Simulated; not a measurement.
# Simulated STM of Al(111)-c(4x2)-Si, fcc site, part 3 of 3

What would an STM show on Al(111)-c(4x2)-Si, fcc site at several biases?

Plane-wave DFT, PBE-D3(BJ), built-in PAW (the session's first sound run).

So far, work function, upper face (eV): step 2 (relaxing the slab) 4.77; step 3 (band densities for the images) 4.75.

## 4. Another functional: hamiltonian.xc = "r2scan"

This step: plane-wave DFT, r2SCAN, built-in PAW; Tersoff-Hamann images, but for the change named below.

The geometry is kept and the functional is r2SCAN; other changes against the main runs: but for the change named below files, cutoff 420 → 500 and no dispersion term, which doesn't act on the electrons.

The input, input.yaml:

```yaml
crystal:
  lattice:
    - [5.7275649276, 0.0, 0.0]
    - [0.0, 4.9602167291, 0.0]
    - [0.0, 0.0, 25.7071254804]
  atoms:
    - { symbol: Al, position: [0.0, 0.0, 0.3306476256] }
    - { symbol: Al, position: [0.25, 0.5, 0.3306476256] }
    - { symbol: Al, position: [0.5, 0.0, 0.3306476256] }
    - { symbol: Al, position: [0.75, 0.5, 0.3306476256] }
    - { symbol: Al, position: [0.0, 0.66666667, 0.4216056205] }
    - { symbol: Al, position: [0.25, 0.16666667, 0.4216056205] }
    - { symbol: Al, position: [0.5, 0.66666667, 0.4216056205] }
    - { symbol: Al, position: [0.75, 0.16666667, 0.4216056205] }
    - { symbol: Al, position: [0.0020827055, 0.3333050532, 0.5086631924] }
    - { symbol: Al, position: [0.25, 0.8323818038, 0.509560023] }
    - { symbol: Al, position: [0.4979172945, 0.3333050532, 0.5086631924] }
    - { symbol: Al, position: [0.75, 0.831678583, 0.5073873522] }
    - { symbol: Al, position: [-0.0119182968, -0.008632162, 0.5980192186] }
    - { symbol: Al, position: [0.25, 0.511086913, 0.5997854705] }
    - { symbol: Al, position: [0.5119182968, -0.008632162, 0.5980192186] }
    - { symbol: Al, position: [0.75, 0.4978618354, 0.5954753523] }
    - { symbol: Si, position: [0.25, 0.1545427135, 0.6670460463] }
kpoints:
  mp_grid: { grid: [10, 12, 1] }
hamiltonian:
  xc: r2scan
scf:
  occupations: { method: fermi_dirac, width: 0.05 }
  convergence: { dr2_threshold: 1.0e-09 }
  n_extra_bands: 33
efield:
  axis: 3
  dipole_correction: true
  ramp_position: 0.97
  ramp_width: 0.06
output:
  band_densities: [{ e_range: [-1.0, 0] }, { e_range: [0, 1.0] }]
  write_potential: true
  write_density: true
  volumetric_format: npy
```

Run with:

```sh
dft run input.yaml --threads 2 --pin off --max-ram 3072MiB --backend cpu --events-out ev --progress --plain --runs-dir out
```

Numbers of over 12 decimals in the logs are rounded to 6 here.

Log:

```text
[...]
Crystal: 17 atoms, lattice volume = 730.338 Å³
Basis set: ecut = 500 eV, 18503 PW (Γ), exchange–correlation on 180×160×768 points (64 copies of the dense FFT grid, shifted against one another)
Bands: 59, of which v1, the nominal top of the filled ones, is band 26 counted from 1 (25 counted from 0)
Symmetry: 2 space group operations
[...]
k-points: 42 of 120 (time reversal used)
[...]
SCF iter   1: F=—  HF=-9281.391870 eV  |F-HF|=—  |Δ(HF+E_count)|=         —  Δρ=2.69e-3  dr2=4.92e-1  dr2_τ=7.00e-2  ethr=1.77e-3  p=-0.118 e·Å  D=-2.92e-2 V/Å  ΔV_dip=0.75 eV  dr2_dipole=2.66e-1  V_vac-E_F(+/−)=4.68/3.92 eV  ⟨swp⟩=7.4  Hψ=13213  notcnv=0  defer=698
[...]
SCF iter  10: F=-9281.489677 eV  HF=-9281.489677 eV  |F-HF|=5.28e-11  |Δ(HF+E_count)|=  2.76e-10  Δρ=3.68e-8  dr2=1.77e-11  dr2_τ=9.54e-14  ethr=1.00e-12  p=-0.152 e·Å  D=-3.77e-2 V/Å  ΔV_dip=0.97 eV  dr2_dipole=9.92e-13  V_vac-E_F(+/−)=4.88/3.91 eV  ⟨swp⟩=4.0  Hψ=7685  notcnv=0
SCF 1 converged in 10 iterations: F = -9281.489677 eV  dr2 = 1.77e-11
[...]
WARN: The input density's exchange-correlation potential varies sharply where the density is thin. Do not read a vacuum level from v_tot or v_xc, or from such a field of the output density. On a cell that repeats whose density bears no net charge and no dipole along the vacuum's axis use v_es (v_loc + v_h of the components); under efield.dipole_correction with no amplitude use v_es + v_field, which holds any external [...]
SCF converged after 10 iterations
an eigenvalue changed by more than its tolerance at an iteration that met the thresholds in force, so the SCF went on 1 time: the last check found none over its tolerance
Free energy (F): -9281.489677 eV
[...]
Internal energy: -9281.429509 eV  (E = F + TS)
E sigma→0 (E₀):  -9281.459593 eV
Entropy (-TS):   -0.060168 eV (-3.539 meV/atom)
Fermi energy:    0.387950 eV
Dipole field:    D = -0.037695 V/Å  (p = -0.152140 e·Å, saw-weighted, corrected)
Work function:   Φ+ = 4.8778 eV   Φ− = 3.9087 eV
[...]
--- Band table (eV; the first three rows and the last of 42) ---
  k-point 0: bands = [... 22 lower, -0.6037, -0.3872, -0.3416, -0.0424, 0.1881, 0.4006, 0.5912, 0.6388, ... 29 higher]
  k-point 1: bands = [... 22 lower, -0.9333, -0.4346, -0.2377, 0.2148, 0.2698, 0.4421, 0.6741, 0.7155, ... 29 higher]
  k-point 2: bands = [... 22 lower, -1.1344, -0.7878, -0.3295, 0.0980, 0.2442, 0.4936, 0.7586, 0.8504, ... 29 higher]
  k-point 41: bands = [... 22 lower, 0.4643, 0.6385, 0.7080, 1.0327, 1.2441, 1.8656, 1.9123, 1.9969, ... 29 higher]
--- Band densities, each state counted as filled ---
  window                                       electrons  max residual (eV)  cut levels
  e_range: [-1, 0]                              6.350000             1.2e-6           0
  e_range: [0, 1]                               7.566667             4.1e-4           0
```

Wall time 88 s (2 threads of AMD EPYC 9R45, shared host); peak memory 2.7 GiB; 2.9 min of CPU time.

Numbers from this step:

```yaml
energy_at_zero_smearing: -9281.4596 eV
work_function_upper_face: 4.878 eV
work_function_lower_face: 3.909 eV
dipole_along_the_normal: -0.1521 e·Å
decay_constant_at_minus_1_v: 1.301 Å⁻¹
decay_constant_at_plus_1_v: 1.183 Å⁻¹
step_between_the_vacuum_levels: 0.9690 eV
```

Tip height over the top atom over a1 and a2. Constant current at the density 1.449e-05 e/Å^3, sample bias -1 V.

Values in Å, 12 rows by 16 columns, each cell a mean:
```
3.52 3.61 3.69 3.73 3.73 3.71 3.66 3.56 3.45 3.29 3.14 3.01 3.00 3.10 3.27 3.41
3.39 3.48 3.56 3.60 3.61 3.58 3.53 3.44 3.33 3.16 3.01 2.89 2.88 2.98 3.15 3.29
3.25 3.34 3.42 3.46 3.47 3.44 3.39 3.29 3.19 3.03 2.89 2.78 2.77 2.86 3.01 3.15
3.14 3.23 3.31 3.35 3.36 3.33 3.28 3.19 3.08 2.93 2.80 2.71 2.70 2.78 2.92 3.05
3.17 3.27 3.34 3.38 3.39 3.37 3.32 3.22 3.11 2.96 2.83 2.74 2.73 2.81 2.95 3.08
3.29 3.39 3.47 3.51 3.51 3.49 3.44 3.34 3.23 3.07 2.93 2.83 2.82 2.90 3.06 3.19
3.45 3.54 3.62 3.66 3.67 3.65 3.59 3.49 3.38 3.22 3.07 2.96 2.94 3.04 3.21 3.35
3.56 3.65 3.73 3.77 3.78 3.75 3.70 3.61 3.49 3.33 3.18 3.06 3.04 3.15 3.32 3.46
3.63 3.73 3.81 3.84 3.85 3.83 3.78 3.68 3.57 3.41 3.26 3.13 3.12 3.22 3.39 3.53
3.67 3.77 3.84 3.88 3.89 3.87 3.81 3.72 3.61 3.45 3.29 3.16 3.15 3.26 3.43 3.57
3.66 3.76 3.83 3.87 3.88 3.86 3.80 3.71 3.60 3.44 3.28 3.15 3.14 3.25 3.42 3.56
3.62 3.71 3.79 3.83 3.83 3.81 3.76 3.66 3.55 3.39 3.24 3.11 3.09 3.20 3.37 3.51
```
Columns: a1 from 0 to 0.978; rows upwards: a2 from 0 to 0.95.

Tip height over the top atom over a1 and a2. Constant current at the density 3.371e-05 e/Å^3, sample bias +1 V.

Values in Å, 12 rows by 16 columns, each cell a mean:
```
3.50 3.62 3.72 3.77 3.78 3.75 3.68 3.56 3.42 3.21 3.01 2.85 2.83 2.97 3.19 3.37
3.35 3.48 3.58 3.63 3.64 3.61 3.54 3.42 3.27 3.06 2.88 2.74 2.73 2.84 3.04 3.22
3.19 3.31 3.42 3.47 3.48 3.45 3.38 3.25 3.11 2.91 2.76 2.66 2.65 2.73 2.89 3.06
3.06 3.19 3.29 3.34 3.35 3.32 3.25 3.12 2.98 2.81 2.69 2.62 2.61 2.67 2.79 2.94
3.10 3.22 3.33 3.38 3.39 3.36 3.29 3.16 3.02 2.84 2.72 2.64 2.63 2.69 2.83 2.98
3.24 3.37 3.47 3.52 3.53 3.50 3.43 3.30 3.16 2.96 2.81 2.70 2.69 2.78 2.95 3.11
3.42 3.55 3.64 3.69 3.70 3.67 3.61 3.48 3.34 3.14 2.95 2.81 2.79 2.91 3.12 3.29
3.55 3.67 3.77 3.81 3.82 3.79 3.73 3.61 3.47 3.27 3.07 2.90 2.89 3.03 3.24 3.42
3.64 3.76 3.85 3.90 3.90 3.88 3.81 3.70 3.56 3.36 3.15 2.98 2.96 3.11 3.34 3.51
3.68 3.80 3.89 3.94 3.94 3.92 3.86 3.74 3.61 3.40 3.20 3.02 3.00 3.15 3.38 3.56
3.67 3.79 3.88 3.93 3.93 3.91 3.84 3.73 3.59 3.39 3.19 3.01 2.99 3.14 3.37 3.55
3.62 3.74 3.83 3.87 3.88 3.86 3.79 3.68 3.54 3.33 3.13 2.95 2.94 3.09 3.31 3.49
```
Columns: a1 from 0 to 0.978; rows upwards: a2 from 0 to 0.95.

The work function comes to 4.88 eV, +0.13 eV from the first level.

## 5. Another functional: hamiltonian.xc = "rpbe"

This step: plane-wave DFT, RPBE, built-in PAW; Tersoff-Hamann images, but for the change named below.

The geometry is kept and the functional is RPBE; other changes against the main runs: but for the change named below files and no dispersion term, which doesn't act on the electrons.

Changes to input.yaml since step 4:

```diff
@@ -26,3 +26,3 @@
 hamiltonian:
-  xc: r2scan
+  xc: rpbe
 scf:
```

Log:

```text
[...]
Crystal: 17 atoms, lattice volume = 730.338 Å³
Basis set: ecut = 420 eV, 14347 PW (Γ)
Bands: 59, of which v1, the nominal top of the filled ones, is band 26 counted from 1 (25 counted from 0)
Symmetry: 2 space group operations
[...]
k-points: 42 of 120 (time reversal used)
[...]
SCF iter   1: F=—  HF=-9282.631491 eV  |F-HF|=—  |Δ(HF+E_count)|=         —  Δρ=1.97e-3  dr2=3.25e-1  ethr=1.77e-3  p=-0.118 e·Å  D=-2.92e-2 V/Å  ΔV_dip=0.75 eV  dr2_dipole=1.72e-1  V_vac-E_F(+/−)=4.60/3.85 eV  ⟨swp⟩=8.1  Hψ=13264  notcnv=0  defer=681
[...]
SCF iter   9: F=-9282.616648 eV  HF=-9282.616648 eV  |F-HF|=1.58e-10  |Δ(HF+E_count)|=   1.67e-9  Δρ=9.93e-8  dr2=1.63e-10  ethr=1.92e-12  p=-0.141 e·Å  D=-3.50e-2 V/Å  ΔV_dip=0.90 eV  dr2_dipole=6.50e-13  V_vac-E_F(+/−)=4.70/3.80 eV  ⟨swp⟩=23.7  Hψ=17938  notcnv=0
SCF 1 converged in 9 iterations: F = -9282.616648 eV  dr2 = 1.63e-10
[...]
SCF converged after 9 iterations
Free energy (F): -9282.616648 eV
[...]
Internal energy: -9282.551564 eV  (E = F + TS)
E sigma→0 (E₀):  -9282.584106 eV
Entropy (-TS):   -0.065085 eV (-3.829 meV/atom)
Fermi energy:    0.504978 eV
Dipole field:    D = -0.035040 V/Å  (p = -0.141423 e·Å, saw-weighted, corrected)
Work function:   Φ+ = 4.7036 eV   Φ− = 3.8028 eV
[...]
--- Band table (eV; the first three rows and the last of 42) ---
  k-point 0: bands = [... 22 lower, -0.4083, -0.2350, -0.2022, 0.1313, 0.2921, 0.5077, 0.6799, 0.7501, ... 29 higher]
  k-point 1: bands = [... 22 lower, -0.7671, -0.2509, -0.0905, 0.3634, 0.3876, 0.5488, 0.7509, 0.7953, ... 29 higher]
  k-point 2: bands = [... 22 lower, -0.9331, -0.6389, -0.1868, 0.2253, 0.3577, 0.6007, 0.8679, 0.9574, ... 29 higher]
  k-point 41: bands = [... 22 lower, 0.5860, 0.7464, 0.8082, 1.1156, 1.3137, 1.8964, 1.9436, 1.9998, ... 29 higher]
--- Band densities, each state counted as filled ---
  window                                       electrons  max residual (eV)  cut levels
  e_range: [-1, 0]                              6.683333             5.7e-6           0
  e_range: [0, 1]                               8.200000             5.0e-4           0
```

Run time: 36 s. Hardware: 2 threads; peak memory 2.3 GiB; 71 s of CPU time.

This step gave:

```
energy at zero smearing        : -9282.5841 eV
work function, upper face      : 4.704 eV
work function, lower face      : 3.803 eV
dipole along the normal        : -0.1414 e·Å
decay constant at -1 V         : 1.247 Å⁻¹
decay constant at +1 V         : 1.128 Å⁻¹
step between the vacuum levels : 0.9008 eV
```

Tip height over the top atom over a1 and a2. Constant current at the density 2.050e-05 e/Å^3, sample bias -1 V.

Ten even steps from '_' (2.66 Å) to '@' (3.90 Å):
```
**##%%%%%%%%%%%%%%##**++==----::----==++
****####%%%%%%####****++==--::::::--==++
++****##########****++==--::......::--==
==++++**********++++==--::..______..::--
--==++++++++++++++==----::..______..::--
--====++++++++++====--::..__________..::
--==++++++++++++++==--::::..______..::::
==++++**********++++==--::..______..::--
++++****######****++++==--::......::--==
****######%%######****++==--::..::--==++
**####%%%%%%%%%%####**++==--::::::--==++
####%%%%@@@@@@%%%%####**++==------==++**
##%%%%@@@@@@@@@@%%%%##**++==------==++**
##%%@@@@@@@@@@@@@@%%####**++==--==++**##
%%%%@@@@@@@@@@@@@@%%%%##**++==--==++**##
##%%@@@@@@@@@@@@@@%%####**++==--==++**##
##%%@@@@@@@@@@@@@@%%##**++==------==++**
##%%%%@@@@@@@@@@%%%%##**++==------==++**
```
Columns: a1 from 0 to 0.95; rows upwards: a2 from 0 to 0.944.

Tip height over the top atom over a1 and a2. Constant current at the density 5.129e-05 e/Å^3, sample bias +1 V.

Values in Å, 12 rows by 16 columns, each cell a mean:
```
3.49 3.62 3.71 3.76 3.78 3.76 3.70 3.60 3.44 3.26 3.06 2.88 2.81 2.91 3.10 3.29
3.35 3.48 3.58 3.63 3.65 3.62 3.56 3.47 3.30 3.12 2.93 2.77 2.71 2.79 2.96 3.15
3.16 3.29 3.39 3.45 3.47 3.44 3.37 3.27 3.11 2.94 2.77 2.65 2.61 2.67 2.80 2.97
3.05 3.19 3.28 3.34 3.36 3.33 3.27 3.17 3.00 2.84 2.70 2.61 2.58 2.62 2.72 2.87
3.09 3.22 3.32 3.38 3.40 3.37 3.31 3.21 3.04 2.88 2.73 2.63 2.60 2.65 2.76 2.91
3.23 3.36 3.46 3.52 3.53 3.51 3.45 3.35 3.18 3.01 2.84 2.71 2.66 2.73 2.87 3.04
3.42 3.55 3.64 3.70 3.71 3.69 3.63 3.53 3.37 3.19 3.00 2.84 2.77 2.86 3.03 3.23
3.55 3.67 3.76 3.81 3.83 3.81 3.75 3.65 3.49 3.32 3.12 2.94 2.87 2.97 3.15 3.35
3.65 3.77 3.85 3.91 3.92 3.90 3.84 3.75 3.60 3.42 3.22 3.03 2.95 3.06 3.26 3.45
3.68 3.80 3.89 3.94 3.96 3.93 3.88 3.79 3.63 3.46 3.26 3.07 2.98 3.10 3.29 3.49
3.67 3.79 3.88 3.93 3.95 3.92 3.87 3.77 3.62 3.45 3.24 3.05 2.97 3.08 3.28 3.48
3.61 3.74 3.83 3.88 3.90 3.87 3.81 3.72 3.56 3.39 3.19 3.00 2.92 3.03 3.22 3.42
```
Columns: a1 from 0 to 0.95; rows upwards: a2 from 0 to 0.944.

The work function comes to 4.70 eV, -0.05 eV from the first level.

## 6. Varying the input

This step: plane-wave DFT, PBE-D3(BJ), built-in PAW; Tersoff-Hamann images.

A run with a changed input: it repeats the earlier run that gave the images with kpoints.mp_grid.grid from [10, 12, 1] to [3, 3, 1]; its output block differs too.

Changes to input.yaml since step 5:

```diff
@@ -24,5 +24,6 @@
 kpoints:
-  mp_grid: { grid: [10, 12, 1] }
+  mp_grid: { grid: [3, 3, 1] }
 hamiltonian:
-  xc: rpbe
+  xc: pbe
+  dispersion: d3bj
 scf:
```

Log:

```text
[...]
Crystal: 17 atoms, lattice volume = 730.338 Å³
Basis set: ecut = 420 eV, 14347 PW (Γ)
Bands: 59, of which v1, the nominal top of the filled ones, is band 26 counted from 1 (25 counted from 0)
Symmetry: 2 space group operations
[...]
k-points: 4 of 9 (time reversal used)
[...]
SCF iter   1: F=—  HF=-9236.720434 eV  |F-HF|=—  |Δ(HF+E_count)|=         —  Δρ=2.52e-3  dr2=6.97e-1  ethr=1.77e-3  p=-0.118 e·Å  D=-2.92e-2 V/Å  ΔV_dip=0.75 eV  dr2_dipole=2.33e-1  V_vac-E_F(+/−)=4.68/3.92 eV  ⟨swp⟩=8.0  Hψ=1287  notcnv=0  defer=68
[...]
SCF iter  11: F=-9236.667571 eV  HF=-9236.667571 eV  |F-HF|=2.80e-10  |Δ(HF+E_count)|=  2.93e-10  Δρ=1.03e-7  dr2=4.10e-10  ethr=1.92e-12  p=-0.143 e·Å  D=-3.55e-2 V/Å  ΔV_dip=0.91 eV  dr2_dipole=1.05e-10  V_vac-E_F(+/−)=4.80/3.89 eV  ⟨swp⟩=22.0  Hψ=1616  notcnv=0
SCF 1 converged in 11 iterations: F = -9236.667571 eV  dr2 = 4.10e-10
[...]
SCF converged after 11 iterations
Free energy (F): -9236.667571 eV
[...]
Internal energy: -9236.627867 eV  (E = F + TS)
E sigma→0 (E₀):  -9236.647719 eV
Entropy (-TS):   -0.039703 eV (-2.335 meV/atom)
Fermi energy:    0.418665 eV
Dipole field:    D = -0.035515 V/Å  (p = -0.143343 e·Å, saw-weighted, corrected)
Work function:   Φ+ = 4.8029 eV   Φ− = 3.8899 eV
[...]
--- Band table (eV) ---
  k-point 0: bands = [... 22 lower, -0.4642, -0.3140, -0.2793, 0.0338, 0.1743, 0.4073, 0.5414, 0.5957, ... 29 higher]
  k-point 1: bands = [... 22 lower, -0.7931, -0.7188, -0.4477, -0.1581, 0.4686, 0.7380, 0.9487, 1.0940, ... 29 higher]
  k-point 2: bands = [... 22 lower, -1.1103, -0.5729, -0.4568, -0.2412, 0.2275, 0.6472, 0.7357, 1.0905, ... 29 higher]
  k-point 3: bands = [... 22 lower, -0.1368, 0.0718, 0.2685, 0.7170, 0.7757, 1.1287, 1.3168, 1.5359, ... 29 higher]
--- Band densities, each state counted as filled ---
  window                                       electrons  max residual (eV)  cut levels
  e_range: [-1, 0]                              7.777778             6.3e-6           0
  e_range: [0, 1]                               8.222222             4.7e-4           0
```

The job ended after 4.3 s (2 threads; peak memory 0.93 GiB).

```csv
quantity,this run,earlier run,difference
"work function, upper face (eV)",4.803,4.750,0.053
"work function, lower face (eV)",3.890,3.879,0.011
dipole along the normal (e·Å),-0.1433,-0.1368,-0.0066
decay constant at -1 V (Å⁻¹),1.250,1.257,-0.0071
"corrugation at -1 V, setpoint from 3.5 Å (Å)",1.348,1.238,0.11
decay constant at +1 V (Å⁻¹),1.136,1.140,-0.0034
"corrugation at +1 V, setpoint from 3.5 Å (Å)",1.456,1.380,0.076
```

What moves beyond 0.01 in its unit (for the dipole 0.5 % and 5e-5 e·Å, for corrugations under 0.1 Å a tenth of their size): corrugation at -1 V, setpoint from 3.5 Å (+0.11 Å), dipole along the normal (-0.00655 e·Å), corrugation at +1 V, setpoint from 3.5 Å (+0.0762 Å), work function, upper face (+0.0528 eV) and work function, lower face (+0.0111 eV).

The change shows in the results, which are not taken further.

## 7. A changed input

An input spoilt on purpose, to show how the run answers: it repeats the earlier run that gave the images with efield.ramp_width from 0.06 to 0.9, and scf.max_iter set to 100; its output block differs too.

Changes to input.yaml since step 6:

```diff
@@ -24,3 +24,3 @@
 kpoints:
-  mp_grid: { grid: [3, 3, 1] }
+  mp_grid: { grid: [10, 12, 1] }
 hamiltonian:
@@ -32,2 +32,3 @@
   n_extra_bands: 33
+  max_iter: 100
 efield:
@@ -36,3 +37,3 @@
   ramp_position: 0.97
-  ramp_width: 0.06
+  ramp_width: 0.9
 output:
```

Log:

```text
scf.n_extra_bands = 33 over 26 filled bands (N_el = 52.0): the run solves 59 bands
Engine: dft, x86_64-unknown-linux-gnu
Pseudopotentials: kind: paw
Pseudopotential: Al, paw, valence charge 3, recommended cutoff 420 eV (normal), Al.paw
Pseudopotential: Si, paw, valence charge 4, recommended cutoff 420 eV (normal), Si.paw
Functional definition: PBE
  parameter kappa = 0.804
  parameter beta = 0.066725
  exchange = pbe_x(kappa = kappa, mu = beta*pi^2/3)
  correlation = pbe_c(beta = beta)
Crystal: 17 atoms, lattice volume = 730.338 Å³
Basis set: ecut = 420 eV, 14347 PW (Γ)
Bands: 59, of which v1, the nominal top of the filled ones, is band 26 counted from 1 (25 counted from 0)
Symmetry: 2 space group operations
Space group: Pm (ITA 6), of the structure as read, at distance tolerance 9.0e-5 Å
k-points: 42 of 120 (time reversal used)
Non-local potential: Al, projectors of the file, l = 0: 2, l = 1: 2, l = 2: 1
Non-local potential: Si, projectors of the file, l = 0: 2, l = 1: 2, l = 2: 2
PAW form: soft (Blöchl's): semilocal exchange-correlation on the pseudo side does not see the compensation charge
PAW one-centre angular grid: Al, 110 points (default); XC on 64 Gauss nodes
PAW one-centre angular grid: Si, 110 points (default); XC on 64 Gauss nodes
Initial density: superposition of atomic densities (neutral atoms: chi_scale 0, normalization atom), corrected by the library's trained network
Initial wavefunctions: pseudopotential atomic-orbital guess
Functional: x = pbe(κ = 0.804, μ = 0.219515), c = pbe(β = 0.066725)
Error: efield: ion 0 (Al) at fractional coordinate 0.3306 along the field axis lies inside the sawtooth ramp with 2 of the planes that the density is read on at each end, [0.9589, 0.8811] — the ramp must sit in vacuum (an ion there feels the fictitious reversed slope); set or move the ramp (efield.ramp_position / ramp_width) or move the geometry
```

Wall time 0.37 s (2 threads); peak memory 0.95 GiB.

The program refused the input before any cycle.

The program's message: “Error: efield: ion 0 (Al) at fractional coordinate 0.3306 along the field axis lies inside the sawtooth ramp with 2 of the planes that the density is read on at each end, [0.9589, 0.8811] — the ramp m …”

The fault put into the input: a ramp so wide that it reaches the atoms.

## 8. Summary of results

| Quantity | Value |
| --- | --- |
| work function | 4.75 eV |
| filled states, sample bias -0.3 V, setpoint the mean density at 3.5 Å | corrugation 1.1 Å, highest over Si |
| filled states, sample bias -1 V, setpoint the mean density at 3.5 Å | corrugation 1.2 Å, highest over Si |
| filled states, sample bias -2 V, setpoint the mean density at 3.5 Å | corrugation 1.4 Å, highest over Si |
| empty states, sample bias +0.3 V, setpoint the mean density at 3.5 Å | corrugation 1.6 Å, highest over Si |
| empty states, sample bias +1 V, setpoint the mean density at 3.5 Å | corrugation 1.4 Å, highest over Si |
| empty states, sample bias +2 V, setpoint the mean density at 3.5 Å | corrugation 1.1 Å, highest over Si |

The bright spots lie over Si in the filled states and over Si in the empty states, with corrugations from 1.1 to 1.6 Å. Between 3 and 5 Å the density falls as exp(−2κz) with κ from 1.07 to 1.30 Å⁻¹, so the current drops by a factor of 8.5 to 14 per ångström. The Tersoff-Hamann model takes an s-wave tip and leaves out forces between tip and sample. The in-plane cell was held at the value typed in, not relaxed.

[Logs are printed without paths, hosts, clocks, repeated set-up lines and the standing remarks that a program may print on its own settings, such as how far it seeks lower states.]

[Hosts, paths, dates, database ids (printed as entryN), source tags and the programs' standing remarks are cut or masked in the printed files.]
